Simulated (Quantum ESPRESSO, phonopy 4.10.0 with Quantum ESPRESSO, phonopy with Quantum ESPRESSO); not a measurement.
# C, 2 layers: zone-centre modes from displaced atoms, part 2 of 2

Is this structure of C, 2 layers stable at the zone centre?

Quantum ESPRESSO 7.5; DFT PBEsol+D3(BJ), plane waves, GBRV ultrasoft pseudopotentials (first level; the others are named where they enter).

So far. Step 2 (The level's own cell, Quantum ESPRESSO PBEsol+D3(BJ)): Little changed from the start: no atom moved by 0.005 Å and no cell edge by 0.1 %. Step 4 (Force constants by phonopy, Quantum ESPRESSO …): The lowest optical mode at Γ lies at 27 cm⁻¹. The 3 lowest optical modes, in which whole layers slide or breathe, lie at 27 and 81 cm⁻¹.

### Step 7. From forces to phonons, Quantum ESPRESSO PBEsol+D2 (own cell)

Level of this step: DFT PBEsol+D2, plane waves, GBRV ultrasoft pseudopotentials (phonopy 4.10.0 with Quantum ESPRESSO).

The input, phonons.py:

```python
import numpy as np
import phonopy

ph = phonopy.load('phonopy_disp.yaml', produce_fc=False, is_nac=False)
f = np.load('forces.npy')
ph.forces = f - f.mean(axis=1, keepdims=True)
ph.produce_force_constants()
ph.symmetrize_force_constants()
ph.run_qpoints([[0, 0, 0]])
print('THz', np.round(ph.qpoints.frequencies[0], 3))
ph.set_irreps([0, 0, 0], degeneracy_tolerance=0.05)
ph.show_irreps()
```

Started as:

```
> python phonons.py
```

What it wrote:

```text
THz [-0.    -0.     0.     1.309  1.309  3.97  26.094 26.223 47.565 47.565
 47.69  47.69 ]

-------------------------------
  Irreducible representations
-------------------------------
q-point: [0. 0. 0.]
Point group: -3m
Point group at q-point: -3m

Original rotation matrices:

     1         2         3         4         5         6
 --------  --------  --------  --------  --------  --------
  1  0  0  -1  0  0   0 -1  0   0  1  0  -1  1  0   1 -1  0
  0  1  0   0 -1  0   1 -1  0  -1  1  0  -1  0  0   1  0  0
  0  0  1   0  0 -1   0  0  1   0  0 -1   0  0  1   0  0 -1

     7         8         9        10        11        12
 --------  --------  --------  --------  --------  --------
  0  1  0   0 -1  0   1 -1  0  -1  1  0  -1  0  0   1  0  0
  1  0  0  -1  0  0   0 -1  0   0  1  0  -1  1  0   1 -1  0
  0  0 -1   0  0  1   0  0 -1   0  0  1   0  0 -1   0  0  1

Transformation matrix:

 1.000  0.000  0.000
 0.000  1.000  0.000
 0.000  0.000  1.000

Rotation matrices after transformation matrix:

     E         i        C3        S6        C3        S6
 --------  --------  --------  --------  --------  --------
  1  0  0  -1  0  0   0 -1  0   0  1  0  -1  1  0   1 -1  0
  0  1  0   0 -1  0   1 -1  0  -1  1  0  -1  0  0   1  0  0
  0  0  1   0  0 -1   0  0  1   0  0 -1   0  0  1   0  0 -1

    C2'       sgd       C2'       sgd       C2'       sgd
 --------  --------  --------  --------  --------  --------
  0  1  0   0 -1  0   1 -1  0  -1  1  0  -1  0  0   1  0  0
  1  0  0  -1  0  0   0 -1  0   0  1  0  -1  1  0   1 -1  0
  0  0 -1   0  0  1   0  0 -1   0  0  1   0  0 -1   0  0  1

Character table:

  1 (  -0.000): Not found. Try adjusting tolerance value in IRREPS.
    ( 3,   0.0) ( 3, 180.0) ( 0,   0.0) ( 0,   0.0) ( 0,   0.0) ( 0,   0.0)
    ( 1, 180.0) ( 1,   0.0) ( 1, 180.0) ( 1,   0.0) ( 1, 180.0) ( 1,   0.0)

  4 (   1.309): Eg
    ( 2,   0.0) ( 2,   0.0) ( 1, 180.0) ( 1, 180.0) ( 1, 180.0) ( 1, 180.0)
    ( 0,   0.0) ( 0,   0.0) ( 0,   0.0) ( 0,   0.0) ( 0,   0.0) ( 0,   0.0)

  6 (   3.970): A1g
    ( 1,   0.0) ( 1,   0.0) ( 1,   0.0) ( 1,   0.0) ( 1,   0.0) ( 1,   0.0)
    ( 1,   0.0) ( 1,   0.0) ( 1,   0.0) ( 1,   0.0) ( 1,   0.0) ( 1,   0.0)

  7 (  26.094): A1g
    ( 1,   0.0) ( 1,   0.0) ( 1,   0.0) ( 1,   0.0) ( 1,   0.0) ( 1,   0.0)
    ( 1,   0.0) ( 1,   0.0) ( 1,   0.0) ( 1,   0.0) ( 1,   0.0) ( 1,   0.0)

  8 (  26.223): A2u
    ( 1,   0.0) ( 1, 180.0) ( 1,   0.0) ( 1, 180.0) ( 1,   0.0) ( 1, 180.0)
    ( 1, 180.0) ( 1,   0.0) ( 1, 180.0) ( 1,   0.0) ( 1, 180.0) ( 1,   0.0)

  9 (  47.565): Eg
    ( 2,   0.0) ( 2,   0.0) ( 1, 180.0) ( 1, 180.0) ( 1, 180.0) ( 1, 180.0)
    ( 0,   0.0) ( 0,   0.0) ( 0,   0.0) ( 0,   0.0) ( 0,   0.0) ( 0,   0.0)

 11 (  47.690): Eu
    ( 2,   0.0) ( 2, 180.0) ( 1, 180.0) ( 1,   0.0) ( 1, 180.0) ( 1,   0.0)
    ( 0,   0.0) ( 0,   0.0) ( 0,   0.0) ( 0,   0.0) ( 0,   0.0) ( 0,   0.0)
```

Numbers from this step:

| Property | Result |
| --- | --- |
| highest optical zone-centre mode (no LO-TO term) | 1591 cm⁻¹ |
| lowest optical zone-centre mode | 43.65 cm⁻¹ |

No LO-TO term; unit eigenvectors of the mass-weighted matrix. Modes at Γ:

```
mode  frequency (cm⁻¹)
   1               0.0
   2               0.0
   3               0.0
   4              43.6
   5              43.6
   6             132.4
   7             870.4
   8             874.7
   9            1586.6
  10            1586.6
  11            1590.8
  12            1590.8
```

The highest optical mode goes from 1575 cm⁻¹ in the first level to 1591 cm⁻¹, in a cell 0.1 % smaller, which alone would push it that way. The 3 lowest optical modes, in which whole layers slide or breathe, lie at 44 and 132 cm⁻¹.

### Step 8. Side by side: Quantum ESPRESSO PBEsol+D3(BJ) GBRV ultrasoft 45 (own cell) and Quantum ESPRESSO PBEsol+D2 GBRV ultrasoft 45 (own cell)

Modes are matched by rank at each shared wavevector, so modes of unlike symmetry can be paired where their order differs.

Worked out from the results:

| Item | Value |
| --- | --- |
| root-mean-square difference | 21.18 cm⁻¹ |
| largest difference | 51.31 cm⁻¹ |

Mode numbers are those of the first run; the acoustic modes at Γ are left out. Frequencies side by side, by row:

```
q (reciprocal lattice)  mode  Quantum ESPRESSO PBEsol+D3(BJ) GBRV ultrasoft 45 (own cell) (cm⁻¹)  Quantum ESPRESSO PBEsol+D2 GBRV ultrasoft 45 (own cell) (cm⁻¹)
                 0 0 0     4                                                               27.12                                                           43.65
                 0 0 0     5                                                               27.12                                                           43.65
                 0 0 0     6                                                               81.12                                                           132.4
                 0 0 0     7                                                               874.5                                                           870.4
                 0 0 0     8                                                               876.8                                                           874.7
                 0 0 0     9                                                                1574                                                            1587
                 0 0 0    10                                                                1574                                                            1587
                 0 0 0    11                                                                1575                                                            1591
                 0 0 0    12                                                                1575                                                            1591
```

The largest difference on the solved modes is 51.3 cm⁻¹, 3.3 % of the first level's highest frequency, between 81 and 132 cm⁻¹ as paired by rank.

### Step 9. All levels side by side

Results and cost are set side by side.

Optical modes at the zone centre, no LO-TO term; the CPU times of displaced-cell rows hold their relaxation where they had one. Levels:

```
                                                      level  volume (Å³/atom)  highest (cm⁻¹)  median (cm⁻¹)  lowest optical (cm⁻¹)  imaginary modes  CPU time (s)
Quantum ESPRESSO PBEsol+D3(BJ) GBRV ultrasoft 45 (own cell)             24.02            1575          876.8                   27.1                0         451.5
    Quantum ESPRESSO PBEsol+D2 GBRV ultrasoft 45 (own cell)             23.98            1591          874.7                   43.6                0         598.7
```

The highest mode spans 1575.0 to 1590.8 cm⁻¹ over the rows.

### Step 10. Results

```json
{
  "space group after relaxation": "P-3m1",
  "highest and lowest optical mode, Quantum ESPRESSO PBEsol+D3(BJ) GBRV ultrasoft 45 (own cell)": "1575 and 27 cm⁻¹",
  "highest and lowest optical mode, Quantum ESPRESSO PBEsol+D2 GBRV ultrasoft 45 (own cell)": "1591 and 44 cm⁻¹",
  "highest optical zone-centre mode (no LO-TO term) (first level)": "1575 cm⁻¹"
}
```

With Quantum ESPRESSO PBEsol+D3(BJ) the optical modes of C at the zone centre run from 27 to 1575 cm⁻¹, so it is stable at Γ. Each in its own relaxed cell, Quantum ESPRESSO PBEsol+D2 GBRV ultrasoft 45 misses Quantum ESPRESSO PBEsol+D3(BJ) GBRV ultrasoft 45 by 1.3 % of its highest frequency (root mean square). The rigid-layer modes lie at 27 and 81 cm⁻¹ with PBEsol+D3(BJ); 44 and 132 cm⁻¹ with PBEsol+D2. For D2 with PBEsol, pw.x's default scale, that of PBE, was used. Where modes are paired by rank, a crossing of modes can hide larger changes than these shares show. No row of the table has an imaginary mode at the zone centre; other wavevectors were not solved. These are harmonic frequencies at zero temperature: anharmonic shifts and linewidths and thermal expansion are left out. The sheet is repeated along c with vacuum between and no cut of the Coulomb interaction. In a metal the frequencies hang on the k mesh and the smearing, most of all near Kohn anomalies. The slab follows the bulk's usual stacking. Volumes include the vacuum, so their changes are changes of area.

Measured cost of this study's runs, whether or not they are used above (Quantum ESPRESSO, C, 4 atoms, k-mesh 15×15×1), all on 8 threads of Arm Neoverse V2, shared host:

| run | level | supercell | wall time |
| --- | --- | --- | --- |
| relax cell and atoms | PBEsol+D3(BJ) | – | 32 s |
| forces on displaced supercells | PBEsol+D3(BJ) | 1×1×1 | 27 s |
| forces on displaced supercells | PBEsol+D2 | 1×1×1 | 27 s |

[Host names and launcher messages were left out of these logs when they were recorded.]

[Logs are printed without paths, hosts, clocks, repeated set-up lines and the standing remarks that a program may print on its own settings, such as how far it seeks lower states.]

[Hosts, paths, dates, database ids (printed as entryN), source tags and the programs' standing remarks are cut or masked in the printed files.]
